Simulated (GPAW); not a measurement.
**MgNi3C (Pm-3m): the Ni K absorption edge**

Aim: the near-edge shape at the Ni K edge of MgNi3C (Pm-3m), and what the core hole does to it.

Program: GPAW 26.7.0. Level of theory: X-ray absorption from dipole matrix elements to empty bands, plane-wave PAW LDA. Results are calculated unless marked as measured.

## (1) Starting point

Symmetry: Pm-3m, No. 221, cubic system. Conventional cell: a = 3.809 Å, b = 3.809 Å, c = 3.809 Å, α = 90.00°, β = 90.00°, γ = 90.00°. Ni has 2 C at 1.90 Å and 4 Mg at 2.69 Å and 8 Ni at 2.69 Å nearest. Mg has 12 Ni at 2.69 Å nearest. Nearest to C lie 6 Ni at 1.90 Å. Farther neighbours are not listed.

As a file:

```xyz
5
Lattice="3.8089 0.0000 0.0000 0.0000 3.8089 0.0000 0.0000 0.0000 3.8089" Properties=species:S:1:pos:R:3 pbc="T T T"
Ni    1.9044    1.9044    0.0000
Ni    1.9044    0.0000    1.9044
Ni    0.0000    1.9044    1.9044
Mg    0.0000    0.0000    0.0000
C     1.9044    1.9044    1.9044
```

## (2) Ground state of the crystal

The ground state comes first: it tells whether the system has a gap, which decides how the excited electron is treated.

Contents of scf.py:

```python
import numpy as np
from ase import Atoms
from ase.parallel import parprint, paropen
from gpaw import GPAW, PW, FermiDirac, Mixer, MixerDif, setup_paths
from gpaw.test import gen
setup_paths.insert(0, '.')
gen('Ni', name='nch1s', xcname='LDA', corehole=(1, 0, 0), write_xml=True)
from gpaw.mpi import world
world.barrier()

atoms = Atoms('Ni3MgC',
    cell=[[3.8089, 0, 0],
     [0, 3.8089, 0],
     [0, 0, 3.8089]],
    scaled_positions=[[0.5, 0.5, 0],
     [0.5, 0, 0.5],
     [0, 0.5, 0.5],
     [0, 0, 0],
     [0.5, 0.5, 0.5]],
    magmoms=[2.0, 2.0, 2.0, 0.0, 0.0],
    pbc=True)
atoms.calc = calc = GPAW(legacy_gpaw=True, mode=PW(430, force_complex_dtype=True), xc='LDA', setups={0: 'nch1s'},
    kpts={'size': (7, 7, 7), 'gamma': True}, occupations=FermiDirac(0.05),
    charge=0, mixer=MixerDif(0.05, 8, 50), maxiter=150,
    convergence={'density': 0.0001, 'eigenstates': 1e-6}, txt='scf.txt')
energy = atoms.get_potential_energy() + calc.get_reference_energy()
ef = calc.get_fermi_level()
out = dict(energy=energy, fermi=ef, forces=atoms.get_forces().tolist(), magmoms=atoms.get_magnetic_moments().tolist())
parprint(f'all-electron energy {energy:.4f} eV, Fermi level {ef:.4f} eV')
ev = np.array([[calc.get_eigenvalues(k, s) for k in range(len(calc.get_ibz_k_points()))] for s in range(calc.get_number_of_spins())])
out['homo'], out['lumo'], out['counts'] = ev[ev < ef].max(), ev[ev > ef].min(), sorted(set((ev < ef).sum((0, 2)).tolist()))
out['filled'] = (ev[:, 0] < ef).sum(1).tolist()
import json
with paropen('out.json', 'w') as f:
    json.dump(out, f)
```

Launch:

```bash
$ OMP_NUM_THREADS=1 mpirun -n 4 gpaw python scf.py
```

Numbers of over 12 decimals in the logs are rounded to 6 here.

The log of the run:

```text
Input parameters:
  convergence: {density: 0.0001,
                eigenstates: 1e-06}
  kpts: {gamma: True,
         size: (7, 7, 7)}
  maxiter: 150
  mixer: {backend: pulay,
          beta: 0.05,
          method: difference,
          nmaxold: 8,
          weight: 50}
  mode: {ecut: 430.0,
         force_complex_dtype: True,
         name: pw}
  occupations: {fixmagmom: False,
                name: fermi-dirac,
                width: 0.05}
  setups: {0: nch1s}

Initialize ...

[... PAW data sets ...]

Reference energy: -130347.820164  # eV

Spin-polarized calculation.
Initial magnetic moment: 6.000000

[... convergence settings ...]
Symmetries present (total): 16
  [... symmetry matrices ...]

343 k-points: 7 x 7 x 7 Monkhorst-Pack grid
40 k-points in the irreducible part of the Brillouin zone
       k-points in crystal coordinates                weights
   0:     0.00000000    0.00000000    0.00000000          1/343
   1:     0.00000000    0.00000000    0.14285714          2/343
   2:     0.00000000    0.00000000    0.28571429          2/343
   3:     0.00000000    0.00000000    0.42857143          2/343
   4:     0.14285714    0.00000000    0.00000000          4/343
   5:     0.14285714    0.00000000    0.14285714          8/343
   6:     0.14285714    0.00000000    0.28571429          8/343
   7:     0.14285714    0.00000000    0.42857143          8/343
   8:     0.14285714    0.14285714    0.00000000          4/343
   9:     0.14285714    0.14285714    0.14285714          8/343
          ...
  39:     0.42857143    0.42857143    0.42857143          8/343

Wave functions: Plane wave expansion
  Cutoff energy: 430.000 eV
  Number of coefficients (min, max): 1094, 1141
  Pulay-stress correction: 0.000000 eV/Ang^3 (de/decut=0.000000)
  Using FFTW library
  Wavefunction extrapolation:
    Improved wavefunction reuse through dual PAW basis

Occupation numbers: Fermi-Dirac:
  width: 0.0500  # eV

Eigensolver
   Davidson(niter=2)

Densities:
  Coarse grid: 20*20*20 grid
  Fine grid: 40*40*40 grid
  Total Charge: 0.000000

Density mixing:
  Method: difference
  Backend: pulay
  Linear mixing parameter: 0.05
  old densities: 8
  Width of damping distribution: 1.1
  Damping of long wavelength oscillations: 50

[... Hamiltonian set-up ...]
Number of atoms: 5
Number of atomic orbitals: 48
Number of bands in calculation: 45
Number of valence electrons: 62
Bands to converge: occupied

... initialized

Initializing position-dependent things.

Density initialized from atomic densities
Creating initial wave functions:
  45 bands from LCAO basis set

Positions:
   0 Ni     1.904450    1.904450    0.000000    ( 0.0000,  0.0000,  2.0000)
   1 Ni     1.904450    0.000000    1.904450    ( 0.0000,  0.0000,  2.0000)
   2 Ni     0.000000    1.904450    1.904450    ( 0.0000,  0.0000,  2.0000)
   3 Mg     0.000000    0.000000    0.000000    ( 0.0000,  0.0000,  0.0000)
   4 C      1.904450    1.904450    1.904450    ( 0.0000,  0.0000,  0.0000)

Unit cell:
           periodic     x           y           z      points  spacing
  1. axis:    yes    3.808900    0.000000    0.000000    20     0.1904
  2. axis:    yes    0.000000    3.808900    0.000000    20     0.1904
  3. axis:    yes    0.000000    0.000000    3.808900    20     0.1904

  Lengths:   3.808900   3.808900   3.808900
  Angles:   90.000000  90.000000  90.000000

Effective grid spacing dv^(1/3) = 0.1904

iter:   1   -37.673550                   +6.0066
iter:   2   -38.432499   -0.53  -1.40    +3.2108
iter:   3   -37.959061   -1.05  -1.47    +1.3906
iter:   4   -37.949379   -2.34  -1.87    +0.9892
iter:   5   -37.991258   -2.86  -1.95    +0.3149
iter:   6   -38.063595   -2.73  -2.07    -0.0574
iter:   7   -38.011781   -2.79  -2.13    -0.0709
iter:   8   -38.012576   -4.32  -2.65    -0.0625
iter:   9   -38.008210c  -4.24  -2.71    -0.0508
iter:  10   -38.007720c  -5.47  -3.47    -0.0480
iter:  11   -38.007754c  -6.06c -3.78    -0.0319
iter:  12   -38.007778c  -6.21c -4.26c   +0.0022

Converged after 12 iterations.

Dipole moment: (-0.000000, -0.000000, -0.000000) |e|*Ang

Total magnetic moment: (0.000000, 0.000000, 0.002229)
Local magnetic moments:
   0 Ni ( 0.000000,  0.000000,  0.000868)
   1 Ni ( 0.000000,  0.000000,  0.000865)
   2 Ni ( 0.000000,  0.000000,  0.000865)
   3 Mg ( 0.000000,  0.000000, -0.000021)
   4 C  ( 0.000000,  0.000000, -0.000115)

Energy contributions relative to reference atoms: (reference = -130347.820164)

Kinetic:        +23.059551
Potential:      -15.164449
External:        +0.000000
XC:             -45.959203
Entropy (-ST):   -0.037364
Local:           +0.075006
SIC:             +0.000000
--------------------------
Free energy:    -38.026460
Extrapolated:   -38.007778

Spin contamination: 0.000345 electrons
Showing only first 2 kpts
                      Up                     Down
 Kpt  Band  Eigenvalues  Occupancy  Eigenvalues  Occupancy
  0    29      6.72467    1.00000      6.72571    1.00000
  0    30      6.72467    1.00000      6.72571    1.00000
  0    31      7.00791    0.99990      7.00885    0.99990
  0    32     10.87147    0.00000     10.87200    0.00000

  1    29      6.85919    0.99999      6.86014    0.99999
  1    30      6.85919    0.99999      6.86014    0.99999
  1    31      6.93645    0.99998      6.93737    0.99998
  1    32     11.00036    0.00000     11.00084    0.00000

Fermi level: 7.46834

No gap
No difference between direct/indirect transitions

Forces in eV/Ang:
  0 Ni    0.00000    0.00000    0.00000
  1 Ni    0.00000    0.00000    0.00000
  2 Ni    0.00000    0.00000    0.00000
  3 Mg    0.00000    0.00000    0.00000
  4 C    -0.00000   -0.00000    0.00000
Scalar-relativistic atomic LDA calculation for Ni (Nickel, Z=28)
Core hole in 1s state (1s occupation: 2.0)
600 radial gridpoints.
|------------------------------------------------|
|------------------------------------------------|
[... the atom generator's iteration count ...]

Energy contributions:
-------------------------
Kinetic:    +1537.751258
XC:           -60.699976
Potential:  -2994.820198
-------------------------
Total:      -1517.768916

state      eigenvalue         ekin         rmax
-----------------------------------------------
1s^2.0 :  -301.035028   388.934024        0.035
2s^2.0 :   -35.997604    72.392377        0.205
2p^6.0 :   -31.023259    70.728959        0.165
3s^2.0 :    -4.059448    15.962886        0.640
3p^6.0 :    -2.618967    14.035345        0.646
3d^8.0 :    -0.335915     8.991402        0.627
4s^2.0 :    -0.215280     1.327822        2.220
4p^0.0 :    -0.049170     0.563687        3.144
-----------------------------------------------
(units: Bohr and Hartree)

Generating PAW setup
Kinetic energy of the core from tauc = 1391.507298
Cutoffs:
rc(s)=2.200
rc(p)=2.280
rc(d)=2.150
rc(vbar)=2.220
rc(comp)=2.180
rc(nct)=2.280

Kinetic energy of the core states: 1378.952329
Charge: 0.0
Core electrons: 12.0
Valence electrons: 16.0
Pseudo-core charge: 0.043714
Shape function alpha=2.104
Pseudo-electron charge 4.284307
state    eigenvalue         norm
--------------------------------
4s(2) :    -0.215280     1.060160
*s    :     0.784720
3p(6) :    -2.618967     0.052480
4p(0) :    -0.049170     1.003908
3d(8) :    -0.335915     0.225674
*d    :     0.664085
--------------------------------

Diagonalizing with gridspacing h=0.050

state   all-electron     PAW
-------------------------------
4s:      -0.215280    -0.215531
3p:      -2.618967    -2.619713
3d:      -0.335915    -0.336667
*f:                    0.071842
-------------------------------
all-electron energy -130385.8279 eV, Fermi level 7.4683 eV
```

It took 19 s on 4 MPI ranks of Intel Xeon 6975P-C (Granite Rapids), shared host; peak memory 0.27 GiB.

The mesh shows no gap, so the system is treated as a metal and the core electron is put at the Fermi level (neutral cell).

## (3) Spectrum without a core hole, Ni atom 1

This cheap baseline ignores the attraction of the hole: it shows the absorber's empty states as they are in the ground state. The data set with a hole of occupation 0 only carries the core orbital.

The absorber has 2 C at 1.90 Å (linear, site symmetry 4/mmm).

Contents of xas.py:

```python
import numpy as np
from ase import Atoms
from ase.parallel import parprint, paropen
from gpaw import GPAW, PW, FermiDirac, Mixer, MixerDif, setup_paths
from gpaw.test import gen
setup_paths.insert(0, '.')
gen('Ni', name='nch1s', xcname='LDA', corehole=(1, 0, 0), write_xml=True)
from gpaw.mpi import world
world.barrier()

atoms = Atoms('Ni3MgC',
    cell=[[3.8089, 0, 0],
     [0, 3.8089, 0],
     [0, 0, 3.8089]],
    scaled_positions=[[0.5, 0.5, 0],
     [0.5, 0, 0.5],
     [0, 0.5, 0.5],
     [0, 0, 0],
     [0.5, 0.5, 0.5]],
    magmoms=[2.0, 2.0, 2.0, 0.0, 0.0],
    pbc=True)
atoms.calc = calc = GPAW(legacy_gpaw=True, mode=PW(430, force_complex_dtype=True), xc='LDA', setups={0: 'nch1s'},
    kpts={'size': (9, 9, 9), 'gamma': True}, occupations=FermiDirac(0.1),
    charge=0, mixer=MixerDif(0.05, 8, 50), maxiter=150,
    convergence={'density': 0.0001, 'eigenstates': 1e-6}, txt='scf.txt')
energy = atoms.get_potential_energy() + calc.get_reference_energy()
ef = calc.get_fermi_level()
out = dict(energy=energy, fermi=ef, forces=atoms.get_forces().tolist(), magmoms=atoms.get_magnetic_moments().tolist())
parprint(f'all-electron energy {energy:.4f} eV, Fermi level {ef:.4f} eV')
ev = np.array([[calc.get_eigenvalues(k, s) for k in range(len(calc.get_ibz_k_points()))] for s in range(calc.get_number_of_spins())])
out['homo'], out['lumo'], out['counts'] = ev[ev < ef].max(), ev[ev > ef].min(), sorted(set((ev < ef).sum((0, 2)).tolist()))
out['filled'] = (ev[:, 0] < ef).sum(1).tolist()

from ase.units import Ha
from gpaw.xas import dipole_matrix_elements
nb = int(calc.get_number_of_electrons() / 2) + 51
top = nb
nscf = calc.fixed_density(kpts={'size': (6, 6, 6), 'gamma': True},
    convergence={'eigenstates': 1.0}, txt='nscf.txt')
nscf.diagonalize_full_hamiltonian(nbands=nb)
cell = atoms.cell.array
ops = [cell.T @ U.T @ np.linalg.inv(cell.T) for U in nscf.wfs.kd.symmetry.op_scc]
E = np.arange(-25, 34, 0.1)
fwhm = np.interp(E, [4, 25], [1.44, 3.5])
Y, X, zero, highest = 0, 0, 1e9, 1e9
for spin in range(nscf.get_number_of_spins()):
    wfs = nscf.wfs
    mine = wfs.bd.get_slice()  # this rank's bands
    A = dipole_matrix_elements(wfs.setups[0])
    eps = np.zeros((wfs.kd.nibzkpts, nb))
    d = np.zeros((3, A.shape[1], wfs.kd.nibzkpts, nb), complex)
    for kpt in wfs.kpt_u:
        if kpt.s == spin and 0 in kpt.P_ani:
            eps[kpt.k, mine] = kpt.eps_n * Ha
            d[:, :, kpt.k, mine] = (kpt.weight * wfs.nspins / 2) ** 0.5 * np.inner(A, kpt.P_ani[0])
    world.sum(eps)
    world.sum(d)
    T = np.einsum('amkn,bmkn->abkn', d, d.conj()).real
    T = sum(np.einsum('ai,ijkn,bj->abkn', R, T, R) for R in ops) / len(ops)
    empty = eps > ef
    zero, highest = min(zero, eps[empty].min()), min(highest, eps[:, top - 1].min())
    lines = [(eps, T, empty)] if spin == 0 else lines + [(eps, T, empty)]
for eps, T, empty in lines:
    f = np.einsum('aakn->akn', T).reshape(3, -1)
    x = eps.ravel() - zero
    w = np.interp(x, E, fwhm) / 2.35482
    g = np.exp(-0.5 * ((E[:, None] - x) / w) ** 2) / (w * (2 * np.pi) ** 0.5)
    Y = Y + (f * empty.ravel()) @ g.T
    X = X + (f * ~empty.ravel()) @ g.T
out.update(E=E.round(2).tolist(), xas=Y.tolist(), xes=X.tolist(), zero=zero, valid=highest - zero, nk=len(eps), nb=nb)
for i in range(0, len(E), 10):
    parprint(f'{E[i]:7.2f}', *(f'{v:10.3e}' for v in Y[:, i]))
import json
with paropen('out.json', 'w') as f:
    json.dump(out, f)
```

Launch:

```bash
$ OMP_NUM_THREADS=1 mpirun -n 4 gpaw python xas.py
```

The log of the run:

```text
Input parameters:
  convergence: {density: 0.0001,
                eigenstates: 1e-06}
  kpts: {gamma: True,
         size: (9, 9, 9)}
  maxiter: 150
  mixer: {backend: pulay,
          beta: 0.05,
          method: difference,
          nmaxold: 8,
          weight: 50}
  mode: {ecut: 430.0,
         force_complex_dtype: True,
         name: pw}
  occupations: {fixmagmom: False,
                name: fermi-dirac,
[...]
4s:      -0.215280    -0.215531
3p:      -2.618967    -2.619713
3d:      -0.335915    -0.336667
*f:                    0.071842
-------------------------------
all-electron energy -130385.8332 eV, Fermi level 7.5027 eV
 -25.00 3.870e-254 3.870e-254 6.511e-254
 -24.00 2.285e-244 2.285e-244 3.778e-244
 -23.00 8.595e-235 8.595e-235 1.395e-234
 -22.00 2.060e-225 2.060e-225 3.284e-225
[...]
32.00  2.632e-07  2.632e-07  4.011e-07
  33.00  2.816e-07  2.816e-07  3.900e-07
[key lines of the parts left out:]
Converged after 12 iterations.
Dipole moment: (-0.000000, -0.000000, -0.000000) |e|*Ang
Free energy:    -38.077474
Fermi level: 7.50268
```

Run time: 82 s. Hardware: 4 MPI ranks; peak memory 0.48 GiB.

The Ni K spectrum, Ni atom 1, no core hole (energy from the lowest empty level; intensity scaled to a mean of 1 over the first 20 eV):

| E (eV) | intensity |
| --- | --- |
| -2.0 | 0.00 |
| -1.0 | 0.03 |
| 0.0 | 0.27 |
| 1.0 | 0.40 |
| 2.0 | 0.32 |
| 3.0 | 0.52 |
| 4.0 | 0.68 |
| 5.0 | 0.64 |
| 6.0 | 0.85 |
| 7.0 | 1.03 |
| 8.0 | 1.29 |
| 9.0 | 1.04 |
| 10.0 | 0.84 |
| 11.0 | 0.84 |
| 12.0 | 0.89 |
| 13.0 | 0.93 |
| 14.0 | 1.06 |
| 15.0 | 1.31 |
| 16.0 | 1.54 |
| 17.0 | 1.64 |
| 18.0 | 1.58 |
| 19.0 | 1.59 |
| 20.0 | 1.75 |
| 21.0 | 1.83 |
| 22.0 | 1.72 |
| 23.0 | 1.60 |
| 24.0 | 1.58 |
| 25.0 | 1.61 |
| 26.0 | 1.60 |
| 27.0 | 1.50 |
| 28.0 | 1.31 |
| 29.0 | 1.11 |
| 30.0 | 0.99 |
| 31.0 | 0.97 |
| 32.0 | 1.01 |

Main maxima below 30 eV (height): 0.8 eV (0.41), 3.9 eV (0.68), 8.0 eV (1.29), 17.0 eV (1.64), 20.9 eV (1.83) and 25.4 eV (1.62). A K edge sees empty p states, which here mix into the lowest empty bands, so that weight starts at the zero.

The same matrix elements for filled bands give the Ni K emission of Ni atom 1 (ground-state approximation; energy from the lowest empty level, largest value 1):

| E (eV) | emission |
| --- | --- |
| -24.00 | 0.00 |
| -23.25 | 0.00 |
| -22.50 | 0.00 |
| -21.75 | 0.00 |
| -21.00 | 0.00 |
| -20.25 | 0.00 |
| -19.50 | 0.00 |
| -18.75 | 0.00 |
| -18.00 | 0.00 |
| -17.25 | 0.00 |
| -16.50 | 0.00 |
| -15.75 | 0.00 |
| -15.00 | 0.00 |
| -14.25 | 0.01 |
| -13.50 | 0.08 |
| -12.75 | 0.31 |
| -12.00 | 0.45 |
| -11.25 | 0.25 |
| -10.50 | 0.05 |
| -9.75 | 0.00 |
| -9.00 | 0.00 |
| -8.25 | 0.03 |
| -7.50 | 0.20 |
| -6.75 | 0.53 |
| -6.00 | 0.69 |
| -5.25 | 0.93 |
| -4.50 | 0.96 |
| -3.75 | 0.75 |
| -3.00 | 0.77 |
| -2.25 | 0.74 |
| -1.50 | 0.55 |
| -0.75 | 0.40 |
| 0.00 | 0.28 |
| 0.75 | 0.08 |
| 1.50 | 0.01 |
| 2.25 | 0.00 |
| 3.00 | 0.00 |

Emission maxima: -12.0 eV (0.45), -4.8 eV (1.00) and -2.8 eV (0.79).

## (4) Supercell without a hole, the energy reference

The photon energy needs a difference of total energies, so the cell and mesh of the coming hole run are first run without a hole.

Changes to scf.py since step 2:

```diff
@@ -10,15 +10,20 @@
 
-atoms = Atoms('Ni3MgC',
-    cell=[[3.8089, 0, 0],
-     [0, 3.8089, 0],
-     [0, 0, 3.8089]],
-    scaled_positions=[[0.5, 0.5, 0],
+atoms = Atoms('Ni6Mg2C2',
+    cell=[[3.8089, 0, 3.8089],
+     [0, 3.8089, 3.8089],
+     [-3.8089, 0, 3.8089]],
+    scaled_positions=[[0, 0.5, 0.5],
+     [0.5, 0.5, 0],
+     [0.5, 0, 0],
+     [0, 0, 0.5],
+     [0, 0.5, 0],
+     [0.5, 0.5, 0.5],
+     [0, 0, 0],
      [0.5, 0, 0.5],
-     [0, 0.5, 0.5],
-     [0, 0, 0],
-     [0.5, 0.5, 0.5]],
-    magmoms=[2.0, 2.0, 2.0, 0.0, 0.0],
+     [0.25, 0.5, 0.75],
+     [0.75, 0.5, 0.25]],
+    magmoms=[2.0, 2.0, 2.0, 2.0, 2.0, 2.0, 0.0, 0.0, 0.0, 0.0],
     pbc=True)
 atoms.calc = calc = GPAW(legacy_gpaw=True, mode=PW(430, force_complex_dtype=True), xc='LDA', setups={0: 'nch1s'},
-    kpts={'size': (7, 7, 7), 'gamma': True}, occupations=FermiDirac(0.05),
+    kpts={'size': (6, 6, 6), 'gamma': True}, occupations=FermiDirac(0.1),
     charge=0, mixer=MixerDif(0.05, 8, 50), maxiter=150,
```

Launch:

```bash
$ OMP_NUM_THREADS=1 mpirun -n 4 gpaw python scf.py
```

The log of the run:

```text
Input parameters:
  convergence: {density: 0.0001,
                eigenstates: 1e-06}
  kpts: {gamma: True,
         size: (6, 6, 6)}
  maxiter: 150
  mixer: {backend: pulay,
          beta: 0.05,
          method: difference,
          nmaxold: 8,
          weight: 50}
  mode: {ecut: 430.0,
         force_complex_dtype: True,
         name: pw}
  occupations: {fixmagmom: False,
                name: fermi-dirac,
[...]
*s    :     0.784720
3p(6) :    -2.618967     0.052480
4p(0) :    -0.049170     1.003908
3d(8) :    -0.335915     0.225674
*d    :     0.664085
--------------------------------

Diagonalizing with gridspacing h=0.050

state   all-electron     PAW
-------------------------------
4s:      -0.215280    -0.215531
3p:      -2.618967    -2.619713
3d:      -0.335915    -0.336667
*f:                    0.071842
-------------------------------
all-electron energy -260771.6832 eV, Fermi level 7.4969 eV
[key lines of the parts left out:]
Converged after 12 iterations.
Dipole moment: (0.000000, -0.000000, -0.000000) |e|*Ang
Free energy:    -76.167038
Fermi level: 7.49688
```

The job ended after 2.1 min (4 MPI ranks; peak memory 0.46 GiB; 8.4 min of CPU time).

Reference energy: -260771.683 eV with the cores included.

[end of part 1 of 3]

[Banner, clock and machine lines of the logs are left out without a mark of their own.]

[Logs are printed without paths, hosts, clocks, repeated set-up lines and the standing remarks that a program may print on its own settings, such as how far it seeks lower states.]

[Hosts, paths, dates, database ids (printed as entryN), source tags and the programs' standing remarks are cut or masked in the printed files.]

[Lists of maxima count a maximum above −3 eV only where it reaches 4 % of the highest in the window and stands out from its surroundings by 2 % of it (1.5 % where it reaches 55 %); shoulders and weaker maxima are passed over, and of the rest the first, up to two pre-edge ones and the few strongest are named.]
